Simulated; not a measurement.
# CH on Zr(0001), hcp start, 2x2 cell: work function, bands and core levels, part 2 of 5

Wanted: core-level shifts and unfolded surface bands for CH on Zr(0001), hcp start, 2x2 cell.

DFT, PBE, plane-wave PAW, default files, scalar-relativistic.

So far, work function, upper face (eV): step 2 (the clean face) 4.16.

## (3) Relaxation

System of this step: Zr16HC. The cell holds 18 atoms: 1 H, 1 C and 16 Zr. Its edges and angles: a = 6.460 Å, b = 6.460 Å, c = 25.005 Å, α = 90.0°, β = 90.0°, γ = 60.0°. It derives from Zr. How the cell was made: adsorbate; added: CH; site: hcp; coverage 0.25 monolayer; cell: 2x2; on one face. Regions: ad, 2 atoms (1 H and 1 C); L1, 4 atoms (4 Zr); L2, 4 atoms (4 Zr); L3, 4 atoms (4 Zr); rest, 4 atoms (4 Zr). Vacuum lies along c.

Levels and vacuum steps follow bond lengths, so the atoms are relaxed first. 8 atoms are held to stand for the bulk. A dipole correction cancels the field between unlike faces.

Input file input.yaml:

```yaml
crystal:
  lattice:
    - [6.46, 0.0, 0.0]
    - [3.23, 5.5945241084, 0.0]
    - [0.0, 0.0, 25.005]
  atoms:
    - { symbol: H, position: [0.334307377, 0.333333333, 0.700059988] }
    - { symbol: C, position: [0.334725051, 0.333333333, 0.656068786] }
    - { symbol: Zr, position: [0.0, 0.0, 0.610077984] }
    - { symbol: Zr, position: [0.5, 0.0, 0.610077984] }
    - { symbol: Zr, position: [0.0, 0.5, 0.610077984] }
    - { symbol: Zr, position: [0.5, 0.5, 0.610077984] }
    - { symbol: Zr, position: [0.833333333, 0.333333333, 0.50669866] }
    - { symbol: Zr, position: [0.333333333, 0.333333333, 0.50669866] }
    - { symbol: Zr, position: [0.833333333, 0.833333333, 0.50669866] }
    - { symbol: Zr, position: [0.333333333, 0.833333333, 0.50669866] }
    - { symbol: Zr, position: [0.0, 0.0, 0.403319336] }
    - { symbol: Zr, position: [0.5, 0.0, 0.403319336] }
    - { symbol: Zr, position: [0.0, 0.5, 0.403319336] }
    - { symbol: Zr, position: [0.5, 0.5, 0.403319336] }
    - { symbol: Zr, position: [0.833333333, 0.333333333, 0.299940012] }
    - { symbol: Zr, position: [0.333333333, 0.333333333, 0.299940012] }
    - { symbol: Zr, position: [0.833333333, 0.833333333, 0.299940012] }
    - { symbol: Zr, position: [0.333333333, 0.833333333, 0.299940012] }
kpoints:
  mp_grid: { grid: [6, 6, 1] }
scf:
  occupations: { method: fermi_dirac, width: 0.05 }
  n_extra_bands: 14
hamiltonian:
  xc: pbe
  pseudopotentials: { kind: paw }
output:
  forces: true
  write_potential: true
  volumetric_format: []
efield:
  axis: 3
  dipole_correction: true
relax:
  f_tol: 0.03
  max_steps: 45
  constraints: [{ sites: [10, 11, 12, 13, 14, 15, 16, 17] }]
```

Launch:

```
$ dft run input.yaml --threads 8 --pin off --max-ram 20480MiB --backend cpu --events-out ev --progress --plain --runs-dir out
```

Numbers of over 12 decimals in the logs are rounded to 6 here.

Log:

```text
[...]
Crystal: 18 atoms, lattice volume = 903.696 Å³
Basis set: ecut = 420 eV, 17663 PW (Γ), exchange–correlation on 90×90×360 points (8 copies of the dense FFT grid, shifted against one another)
Bands: 113, of which v1, the nominal top of the filled ones, is band 99 counted from 1 (98 counted from 0)
Symmetry: 1 space group operations
[...]
k-points: 20 of 36 (time reversal used)
[...]
SCF iter   1: F=—  HF=-67201.325393 eV  |F-HF|=—  |Δ(HF+E_count)|=         —  Δρ=4.71e-3  dr2=1.52e0  ethr=1.77e-3  p=0.054 e·Å  D=1.08e-2 V/Å  ΔV_dip=-0.27 eV  dr2_dipole=6.48e-2  V_vac-E_F(+/−)=3.87/4.14 eV  ⟨swp⟩=8.8  Hψ=10604  notcnv=0
[...]
SCF iter   6: F=-67201.278982 eV  HF=-67201.278985 eV  |F-HF|=3.01e-6  |Δ(HF+E_count)|=   1.25e-5  Δρ=1.65e-5  dr2=6.58e-6  ethr=1.14e-8  p=0.086 e·Å  D=1.71e-2 V/Å  ΔV_dip=-0.43 eV  dr2_dipole=4.07e-8  V_vac-E_F(+/−)=3.77/4.20 eV  ⟨swp⟩=14.2  Hψ=24236  notcnv=0
[...]
SCF 1 converged in 6 iterations: F = -67201.278982 eV  dr2 = 6.58e-6
[...]
relax step   1: F+E_penalty+E_count = -67201.27898229 eV  Δ(F+E_penalty+E_count) = +0.000e0 eV  max|allowed force component| = 8.286e-1 eV/Å  Δτ_max = 0.0000 Å  (6 SCF iters, dr2 threshold 2.25e-5 eV, accepted)
[...]
SCF iter   6: F=-67201.408291 eV  HF=-67201.408302 eV  |F-HF|=1.14e-5  |Δ(HF+E_count)|=   1.40e-5  Δρ=2.51e-5  dr2=1.89e-5  ethr=2.18e-8  p=0.063 e·Å  D=1.25e-2 V/Å  ΔV_dip=-0.31 eV  dr2_dipole=4.56e-6  V_vac-E_F(+/−)=3.88/4.19 eV  ⟨swp⟩=11.7  Hψ=23513  notcnv=0
[...]
SCF 2 converged in 6 iterations: F = -67201.408291 eV  dr2 = 1.89e-5
[...]
relax step   2: F+E_penalty+E_count = -67201.40829059 eV  Δ(F+E_penalty+E_count) = -1.293e-1 eV  max|allowed force component| = 4.623e-1 eV/Å  Δτ_max = 0.1952 Å  (6 SCF iters, dr2 threshold 4.29e-5 eV, accepted)
[...]
SCF iter   6: F=-67201.442815 eV  HF=-67201.442818 eV  |F-HF|=2.52e-6  |Δ(HF+E_count)|=   8.30e-6  Δρ=1.27e-5  dr2=3.50e-6  ethr=6.78e-9  p=0.059 e·Å  D=1.18e-2 V/Å  ΔV_dip=-0.29 eV  dr2_dipole=4.71e-7  V_vac-E_F(+/−)=3.90/4.19 eV  ⟨swp⟩=13.2  Hψ=23278  notcnv=0
[...]
SCF 3 converged in 6 iterations: F = -67201.442815 eV  dr2 = 3.50e-6
relax step   3: F+E_penalty+E_count = -67201.44281516 eV  Δ(F+E_penalty+E_count) = -3.452e-2 eV  max|allowed force component| = 5.340e-2 eV/Å  Δτ_max = 0.0870 Å  (6 SCF iters, dr2 threshold 1.34e-5 eV, accepted)
SCF iter   1: F=—  HF=-67201.444183 eV  |F-HF|=—  |Δ(HF+E_count)|=         —  Δρ=2.64e-4  dr2=6.01e-3  ethr=2.00e-5  p=0.059 e·Å  D=1.18e-2 V/Å  ΔV_dip=-0.29 eV  dr2_dipole=1.54e-3  V_vac-E_F(+/−)=3.90/4.19 eV  ⟨swp⟩=2.0  Hψ=3576  notcnv=0
[...]
SCF iter   6: F=-67201.443360 eV  HF=-67201.443360 eV  |F-HF|=1.03e-9  |Δ(HF+E_count)|=   1.06e-7  Δρ=1.02e-6  dr2=2.20e-8  ethr=5.08e-11  p=0.057 e·Å  D=1.15e-2 V/Å  ΔV_dip=-0.29 eV  dr2_dipole=8.93e-10  V_vac-E_F(+/−)=3.90/4.19 eV  ⟨swp⟩=10.8  Hψ=16597  notcnv=0
[...]
SCF 4 converged in 6 iterations: F = -67201.443360 eV  dr2 = 2.20e-8
relax step   4: F+E_penalty+E_count = -67201.44335983 eV  Δ(F+E_penalty+E_count) = -5.447e-4 eV  max|allowed force component| = 1.488e-2 eV/Å  Δτ_max = 0.0085 Å  (6 SCF iters, accepted)
NSCF: frozen V_eff on 20 k-points
[...]
SCF converged after 6 iterations
Free energy (F): -67201.443360 eV
[...]
Internal energy: -67201.257729 eV  (E = F + TS)
E sigma→0 (E₀):  -67201.350545 eV
Entropy (-TS):   -0.185631 eV (-10.313 meV/atom)
Fermi energy:    3.613822 eV
Dipole field:    D = 0.011506 V/Å  (p = 0.057462 e·Å, saw-weighted, corrected)
Work function:   Φ+ = 3.9015 eV   Φ− = 4.1890 eV
[...]
--- Forces (eV/Å), atoms counted from 1 ---
  atom   1  H      0.00083973     0.00002087    -0.00009225
  atom   2  C     -0.00653697    -0.00006654    -0.01488163
  atom   3  Zr     0.00153067     0.00001771    -0.00876542
  atom   4  Zr    -0.00054386     0.00722699     0.00892541
  atom   5  Zr     0.00826613    -0.00514078     0.00970119
  atom   6  Zr    -0.00406928    -0.00208969     0.00813314
  atom   7  Zr    -0.00105067     0.00698401    -0.00133850
  atom   8  Zr    -0.00004666    -0.00000921     0.00008733
  atom   9  Zr    -0.00540968    -0.00249968    -0.00168801
  atom  10  Zr     0.00670607    -0.00446145    -0.00104355
  atom  11  Zr    -0.00071916     0.00001061    -0.60883727
  atom  12  Zr    -0.00014533    -0.02595896    -0.51857873
  atom  13  Zr    -0.02203248     0.01264035    -0.51843803
  atom  14  Zr     0.02292464     0.01332328    -0.51870473
  atom  15  Zr     0.00002935    -0.03812650     0.53483200
  atom  16  Zr    -0.00006902    -0.00000041     0.56102060
  atom  17  Zr     0.03314264     0.01911867     0.53482715
  atom  18  Zr    -0.03289230     0.01900804     0.53483955
  max |Σ_I F_I| component: 7.62e-5 eV/Å
--- Band table (eV; the first three rows and the last of 20) ---
  k-point 0: bands = [... 95 lower, 3.8226, 3.9317, 3.9984, 4.1522, 4.3522, 4.3530, 4.4464, 4.4658, ... 10 higher]
  k-point 1: bands = [... 95 lower, 3.7830, 3.7974, 3.9058, 3.9624, 4.0961, 4.1653, 4.2041, 4.2624, ... 10 higher]
  k-point 2: bands = [... 95 lower, 3.5187, 3.5663, 3.5739, 3.6986, 3.7556, 3.8079, 3.8248, 3.8832, ... 10 higher]
  k-point 19: bands = [... 95 lower, 3.1609, 3.3138, 3.3444, 3.4293, 3.5008, 3.5987, 3.6127, 3.7636, ... 10 higher]
--- Relaxed structure (4 steps of the walk, 4 accepted, 0 SCFs on fresh bases) ---
  F+E_penalty+E_count = -67201.44335983 eV   max|allowed force component| = 1.488e-2 eV/Å
  atoms:
    - { symbol: H, position: [0.333466, 0.333327, 0.706864] }
    - { symbol: C, position: [0.333743, 0.333336, 0.662494] }
    - { symbol: Zr, position: [-6.248102762441187e-5, 2.767943697140683e-6, 0.604737] }
    - { symbol: Zr, position: [0.495607, 0.00889751, 0.611432] }
    - { symbol: Zr, position: [0.00905071, 0.495506, 0.611450] }
    - { symbol: Zr, position: [0.495654, 0.495605, 0.611415] }
    - { symbol: Zr, position: [0.831932, 0.336358, 0.509443] }
    - { symbol: Zr, position: [0.333392, 0.333333, 0.509187] }
    - { symbol: Zr, position: [0.831847, 0.831736, 0.509450] }
    - { symbol: Zr, position: [0.336296, 0.831907, 0.509435] }
    - { symbol: Zr, position: [0.0, 0.0, 0.403319336] }
    - { symbol: Zr, position: [0.500000, 0.0, 0.403319336] }
    - { symbol: Zr, position: [-2.7755575615628914e-17, 0.5, 0.403319336] }
    - { symbol: Zr, position: [0.500000, 0.5, 0.403319336] }
    - { symbol: Zr, position: [0.833333, 0.333333333, 0.299940012] }
    - { symbol: Zr, position: [0.333333, 0.333333333, 0.299940012] }
    - { symbol: Zr, position: [0.833333, 0.833333333, 0.299940012] }
    - { symbol: Zr, position: [0.333333, 0.833333333, 0.299940012] }
```

Run time: 2.2 min. Hardware: 8 threads of Arm Neoverse V1, shared host; peak memory 4.2 GiB; 17 min of CPU time.

Relaxation path:

```
step  energy less that of the first step (eV)  largest force component (eV/Å)
   1                                   0.0000                          0.8286
   2                                  -0.1293                          0.4623
   3                                  -0.1638                          0.0534
   4                                  -0.1644                          0.0149
```

The atoms that moved most (Å):

```csv
atom,dx,dy,dz,length
H1,-0.005,0.000,0.170,0.170
C2,-0.006,0.000,0.161,0.161
Zr3,0.000,0.000,-0.134,0.134
Zr9,-0.015,-0.009,0.069,0.071
Zr7,0.001,0.017,0.069,0.071
Zr10,0.015,-0.008,0.068,0.070
Zr8,0.000,0.000,0.062,0.062
Zr5,0.044,-0.025,0.034,0.061
```

Final coordinates:

```cif
data_structure
_symmetry_space_group_name_H-M 'P 1'
_symmetry_Int_Tables_number 1
_cell_length_a 6.4600
_cell_length_b 6.4600
_cell_length_c 25.0050
_cell_angle_alpha 90.000
_cell_angle_beta 90.000
_cell_angle_gamma 60.000
_cell_volume 903.70
loop_
_atom_site_label
_atom_site_type_symbol
_atom_site_fract_x
_atom_site_fract_y
_atom_site_fract_z
_atom_site_occupancy
H1 H 0.33347 0.33333 0.70686 1
C2 C 0.33374 0.33334 0.66249 1
Zr3 Zr 0.99994 0.00000 0.60474 1
Zr4 Zr 0.49561 0.00890 0.61143 1
Zr5 Zr 0.00905 0.49551 0.61145 1
Zr6 Zr 0.49565 0.49560 0.61142 1
Zr7 Zr 0.83193 0.33636 0.50944 1
Zr8 Zr 0.33339 0.33333 0.50919 1
Zr9 Zr 0.83185 0.83174 0.50945 1
Zr10 Zr 0.33630 0.83191 0.50944 1
Zr11 Zr 0.00000 0.00000 0.40332 1
Zr12 Zr 0.50000 0.00000 0.40332 1
Zr13 Zr 0.00000 0.50000 0.40332 1
Zr14 Zr 0.50000 0.50000 0.40332 1
Zr15 Zr 0.83333 0.33333 0.29994 1
Zr16 Zr 0.33333 0.33333 0.29994 1
Zr17 Zr 0.83333 0.83333 0.29994 1
Zr18 Zr 0.33333 0.83333 0.29994 1
```

This step gave:

```
free energy               : -67201.4434 eV
energy at zero smearing   : -67201.3505 eV
smearing term TS          : 0.1856 eV
Fermi energy              : 3.614 eV
symmetry operations       : 1
work function, upper face : 3.902 eV
work function, lower face : 4.189 eV
```

The relaxation ends 9.1 meV an atom lower, with a largest force component of 0.015 eV/Å on the free atoms. Between step 2 and this run (18 atoms) the value for the work function, upper face moves from 4.16 eV to 3.90 eV (-6 %).

## (4) Bands by layer

This is the main run. States are solved along the surface zone's path and weighed by where they lie along the normal, since photoemission sees the top layers. The cell holds 4 small cells, so the bands are unfolded.

Input file input.yaml:

```yaml
crystal:
  lattice:
    - [6.46, 0.0, 0.0]
    - [3.23, 5.5945241084, 0.0]
    - [0.0, 0.0, 25.005]
  atoms:
    - { symbol: H, position: [0.3334655901, 0.3333273472, 0.7068641462] }
    - { symbol: C, position: [0.3337427227, 0.3333361026, 0.6624943858] }
    - { symbol: Zr, position: [-6.2481e-05, 2.7679e-06, 0.6047373712] }
    - { symbol: Zr, position: [0.4956071537, 0.0088975114, 0.6114322711] }
    - { symbol: Zr, position: [0.0090507143, 0.4955057586, 0.6114497644] }
    - { symbol: Zr, position: [0.4956544299, 0.495604842, 0.6114150578] }
    - { symbol: Zr, position: [0.8319317349, 0.3363581572, 0.5094425251] }
    - { symbol: Zr, position: [0.3333918875, 0.3333333609, 0.5091867069] }
    - { symbol: Zr, position: [0.8318470563, 0.8317364255, 0.5094497036] }
    - { symbol: Zr, position: [0.3362963668, 0.8319073162, 0.5094352984] }
    - { symbol: Zr, position: [0.0, 0.0, 0.403319336] }
    - { symbol: Zr, position: [0.5, 0.0, 0.403319336] }
    - { symbol: Zr, position: [0.0, 0.5, 0.403319336] }
    - { symbol: Zr, position: [0.5, 0.5, 0.403319336] }
    - { symbol: Zr, position: [0.833333333, 0.333333333, 0.299940012] }
    - { symbol: Zr, position: [0.333333333, 0.333333333, 0.299940012] }
    - { symbol: Zr, position: [0.833333333, 0.833333333, 0.299940012] }
    - { symbol: Zr, position: [0.333333333, 0.833333333, 0.299940012] }
kpoints:
  mp_grid: { grid: [6, 6, 1] }
scf:
  occupations: { method: fermi_dirac, width: 0.05 }
  n_extra_bands: 26
hamiltonian:
  xc: pbe
  pseudopotentials: { kind: paw }
output:
  forces: true
  write_potential: true
  volumetric_format: []
  efg: { contact_densities: true }
  dos:
    projected:
      site_lists:
        adsorbate: [0, 1]
        layer_1: [2, 3, 4, 5]
        layer_2: [6, 7, 8, 9]
        layer_3: [10, 11, 12, 13]
        other_layers: [14, 15, 16, 17]
    de: 0.05
    e_range: [-30, 12]
    method: { smearing: { sigma: 0.15, scheme: gaussian } }
  eigenstates:
    kpoints:
      - [0.33333333, -0.33333333, 0.0]
      - [0.25, -0.375, 0.0]
      - [0.16666667, -0.41666667, 0.0]
      - [0.08333333, -0.45833333, 0.0]
      - [0.0, 0.5, 0.0]
      - [-0.08333333, 0.45833333, 0.0]
      # [... 29 more points ...]
      - [0.25, 0.5, 0.0]
      - [0.29166667, -0.41666667, 0.0]
    e_range: [-8.0, 4.0]
    unfold:
      supercell_matrix: [[2, 0, 0], [0, 2, 0], [0, 0, 1]]
      layers:
        axis: 3
        edges: [0.139972, 0.429847, 0.429947, 0.572609, 0.572709, 0.866831]
efield:
  axis: 3
  dipole_correction: true
```

Log:

```text
[...]
Zr: output.efg is read without spin–orbit coupling, which moves field gradients at and beside such atoms by some per cent and up to a factor of two; PAW files take it under magnetization.noncollinear and magnetization.spin_orbit
[...]
Crystal: 18 atoms, lattice volume = 903.696 Å³
Basis set: ecut = 420 eV, 17663 PW (Γ), exchange–correlation on 90×90×360 points (8 copies of the dense FFT grid, shifted against one another)
Bands: 125, of which v1, the nominal top of the filled ones, is band 99 counted from 1 (98 counted from 0)
Symmetry: 1 space group operations
[...]
k-points: 20 of 36 (time reversal used)
[...]
SCF iter   1: F=—  HF=-67201.485274 eV  |F-HF|=—  |Δ(HF+E_count)|=         —  Δρ=4.82e-3  dr2=2.64e0  ethr=1.77e-3  p=0.056 e·Å  D=1.12e-2 V/Å  ΔV_dip=-0.28 eV  dr2_dipole=9.79e-1  V_vac-E_F(+/−)=3.87/4.15 eV  ⟨swp⟩=8.1  Hψ=11260  notcnv=0
[...]
SCF iter   8: F=-67201.443360 eV  HF=-67201.443360 eV  |F-HF|=1.93e-8  |Δ(HF+E_count)|=   2.29e-7  Δρ=1.82e-6  dr2=8.28e-8  ethr=5.08e-11  p=0.057 e·Å  D=1.15e-2 V/Å  ΔV_dip=-0.29 eV  dr2_dipole=7.91e-9  V_vac-E_F(+/−)=3.90/4.19 eV  ⟨swp⟩=17.6  Hψ=19997  notcnv=0
[...]
SCF 1 converged in 8 iterations: F = -67201.443360 eV  dr2 = 8.28e-8
[...]
efield: sawtooth ramp at fractional position 0.9534 (kept from the solve that this one continues, or follows in the run), width 0.1000; the density the first Hamiltonian is built on has a dipole p = 0.057 e·Å; the dipole correction subtracts the counter field D = 1.15e-2 V/Å, which shifts the + side's vacuum level by -0.29 eV against the − side's; the planar-averaged density in the ramp window peaks in size at 1.6e-5 e/Å³
[...]
SCF converged after 8 iterations
Free energy (F): -67201.443360 eV
[...]
Internal energy: -67201.257730 eV  (E = F + TS)
E sigma→0 (E₀):  -67201.350545 eV
Entropy (-TS):   -0.185630 eV (-10.313 meV/atom)
Fermi energy:    3.614806 eV
Dipole field:    D = 0.011410 V/Å  (p = 0.056984 e·Å, saw-weighted, corrected)
Work function:   Φ+ = 3.9025 eV   Φ− = 4.1876 eV
[...]
--- Forces (eV/Å), atoms counted from 1 ---
  atom   1  H      0.00084204     0.00002074    -0.00029882
  atom   2  C     -0.00645990    -0.00007009    -0.01478528
  atom   3  Zr     0.00154345     0.00001951    -0.00883870
  atom   4  Zr    -0.00055435     0.00730447     0.00899014
  atom   5  Zr     0.00832607    -0.00518380     0.00976034
  atom   6  Zr    -0.00413841    -0.00212582     0.00820342
  atom   7  Zr    -0.00105292     0.00701150    -0.00132433
  atom   8  Zr    -0.00004334    -0.00001008     0.00009050
  atom   9  Zr    -0.00543538    -0.00251249    -0.00168217
  atom  10  Zr     0.00672915    -0.00447531    -0.00102213
  atom  11  Zr    -0.00072122     0.00001066    -0.60885888
  atom  12  Zr    -0.00014344    -0.02592417    -0.51859264
  atom  13  Zr    -0.02200221     0.01262381    -0.51844907
  atom  14  Zr     0.02289484     0.01330483    -0.51871987
  atom  15  Zr     0.00002430    -0.03811811     0.53490348
  atom  16  Zr    -0.00006416    -0.00000370     0.56110365
  atom  17  Zr     0.03313243     0.01911914     0.53489892
  atom  18  Zr    -0.03288205     0.01900262     0.53491083
  max |Σ_I F_I| component: 2.89e-4 eV/Å
--- PAW observables at the nuclei: V_zz in 10²¹ V/m², potentials from the cell's mean, atoms counted from 1 ---
  atom   1  H  V_zz =    +2.790852   η = 0.0003   by run symmetry: allowed
            electrostatic potential = -37.959146 V   contact ρ = 3.065982 e/Å³
  atom   2  C  V_zz =    -0.551125   η = 0.0306   by run symmetry: allowed
            electrostatic potential = -411.465660 V   contact ρ = 869.129830 e/Å³
  atom   3  Zr V_zz =   +12.721887   η = 0.0013   by run symmetry: allowed
            electrostatic potential = -5916.582688 V   contact ρ = 490540.925365 e/Å³
  atom   4  Zr V_zz =   -17.277050   η = 0.5523   by run symmetry: allowed
            electrostatic potential = -5916.788702 V   contact ρ = 490536.653215 e/Å³
  atom   5  Zr V_zz =   -17.267971   η = 0.5519   by run symmetry: allowed
            electrostatic potential = -5916.786993 V   contact ρ = 490536.645262 e/Å³
  atom   6  Zr V_zz =   -17.286677   η = 0.5527   by run symmetry: allowed
            electrostatic potential = -5916.790406 V   contact ρ = 490536.661061 e/Å³
  atom   7  Zr V_zz =    +5.191166   η = 0.0132   by run symmetry: allowed
            electrostatic potential = -5916.924982 V   contact ρ = 490538.187414 e/Å³
  atom   8  Zr V_zz =    +2.384239   η = 0.0022   by run symmetry: allowed
            electrostatic potential = -5916.959925 V   contact ρ = 490537.000995 e/Å³
  atom   9  Zr V_zz =    +5.185453   η = 0.0098   by run symmetry: allowed
            electrostatic potential = -5916.924960 V   contact ρ = 490538.185867 e/Å³
  atom  10  Zr V_zz =    +5.196724   η = 0.0162   by run symmetry: allowed
            electrostatic potential = -5916.925009 V   contact ρ = 490538.188965 e/Å³
  atom  11  Zr V_zz =    +2.809761   η = 0.0011   by run symmetry: allowed
            electrostatic potential = -5916.789645 V   contact ρ = 490536.745100 e/Å³
  atom  12  Zr V_zz =    +2.247717   η = 0.2750   by run symmetry: allowed
            electrostatic potential = -5916.832408 V   contact ρ = 490536.904876 e/Å³
  atom  13  Zr V_zz =    +2.242835   η = 0.2768   by run symmetry: allowed
            electrostatic potential = -5916.832621 V   contact ρ = 490536.904411 e/Å³
  atom  14  Zr V_zz =    +2.252625   η = 0.2733   by run symmetry: allowed
            electrostatic potential = -5916.832189 V   contact ρ = 490536.905355 e/Å³
  atom  15  Zr V_zz =    +3.820219   η = 0.0224   by run symmetry: allowed
            electrostatic potential = -5916.378988 V   contact ρ = 490539.729674 e/Å³
  atom  16  Zr V_zz =    +3.714322   η = 0.0002   by run symmetry: allowed
            electrostatic potential = -5916.375022 V   contact ρ = 490539.858763 e/Å³
  atom  17  Zr V_zz =    +3.820079   η = 0.0227   by run symmetry: allowed
            electrostatic potential = -5916.378964 V   contact ρ = 490539.729954 e/Å³
  atom  18  Zr V_zz =    +3.820407   η = 0.0221   by run symmetry: allowed
            electrostatic potential = -5916.379018 V   contact ρ = 490539.729421 e/Å³
--- Band table (eV; the first three rows and the last of 20) ---
  k-point 0: bands = [... 95 lower, 3.8236, 3.9327, 3.9994, 4.1532, 4.3532, 4.3539, 4.4474, 4.4668, ... 22 higher]
  k-point 1: bands = [... 95 lower, 3.7840, 3.7984, 3.9068, 3.9634, 4.0971, 4.1663, 4.2051, 4.2634, ... 22 higher]
  k-point 2: bands = [... 95 lower, 3.5197, 3.5672, 3.5749, 3.6995, 3.7566, 3.8089, 3.8258, 3.8842, ... 22 higher]
  k-point 19: bands = [... 95 lower, 3.1619, 3.3148, 3.3454, 3.4303, 3.5018, 3.5997, 3.6137, 3.7646, ... 22 higher]
```

Wall time 2.6 min (8 threads); peak memory 6.7 GiB; 21 min of CPU time.

This step gave:

| Item | Value |
| --- | --- |
| Fermi energy | 3.615 eV |
| share of occupied states in no projected shell | 0.0071 of the occupied states in the window |
| DOS at the Fermi level | 23.37 states/eV/cell |
| work function, lower face | 4.188 eV |

(Continued in part 3 of 5.)

[Logs are printed without paths, hosts, clocks, repeated set-up lines and the standing remarks that a program may print on its own settings, such as how far it seeks lower states.]

[Hosts, paths, dates, database ids (printed as entryN), source tags and the programs' standing remarks are cut or masked in the printed files.]

[Maps of the electrostatic potential energy from the program leave out the sawtooth potential of an applied field or a dipole correction, so their vacuum need not be flat; work functions include it.]
